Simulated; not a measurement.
Entries from a set of simulations; values are calculated unless marked as measured.

**LiPtF3 (built on the sites of a database entry of KPdF3): relaxing the cell for a phonon run**

The structure is cubic, space group Pm-3m (No. 221). Conventional cell: a = 4.209 Å, b = 4.209 Å, c = 4.209 Å, α = 90.00°, β = 90.00°, γ = 90.00°. Nearest to Li lie 12 F at 2.98 Å. Pt has 6 F at 2.10 Å nearest. F has 2 Pt at 2.10 Å nearest. Farther neighbours and most contacts between anions are not listed.

```xyz
5
Lattice="4.2089 0.0000 0.0000 0.0000 4.2089 0.0000 0.0000 0.0000 4.2089" Properties=species:S:1:pos:R:3 pbc="T T T"
Li    2.1044    2.1044    2.1044
Pt    0.0000    0.0000    0.0000
F     0.0000    2.1044    0.0000
F     0.0000    0.0000    2.1044
F     2.1044    0.0000    0.0000
```

| Item | Value |
| --- | --- |
| method | DFT LDA, scalar-relativistic, plane waves, PAW |
| program | unnamed code |
| settings of one run | cutoff 420 eV, 8×8×8 k-mesh, Methfessel-Paxton occupations, smearing width 0.2 eV |
| cost | 4 runs, 13 s in all on 8 threads of Arm Neoverse N1, shared host (the runs of this entry) |
| notes | The structure was built from a prototype and need not be the compound’s stable phase. Spin-orbit coupling is left out, which can matter for the heavy elements here. The starting cell was built on a prototype and not taken from a measurement, so the phase need not exist. |
| space group after relaxation (within 0.01 Å) | Pm-3m |
| lattice constant a | 4.209 Å |
| lattice constant b | 4.209 Å |
| lattice constant c | 4.209 Å |
| volume per atom | 14.9 Å³ |

The forces vanish by symmetry and the pressure is -0.003 GPa, within the tolerances set. The cell now holds 14.91 Å³/atom. The relaxation keeps the symmetry of its start, so it says nothing on stability against lower symmetry.

[Logs are printed without paths, hosts, clocks, repeated set-up lines and the standing remarks that a program may print on its own settings, such as how far it seeks lower states.]

[Hosts, paths, dates, database ids (printed as entryN), source tags and the programs' standing remarks are cut or masked in the printed files.]
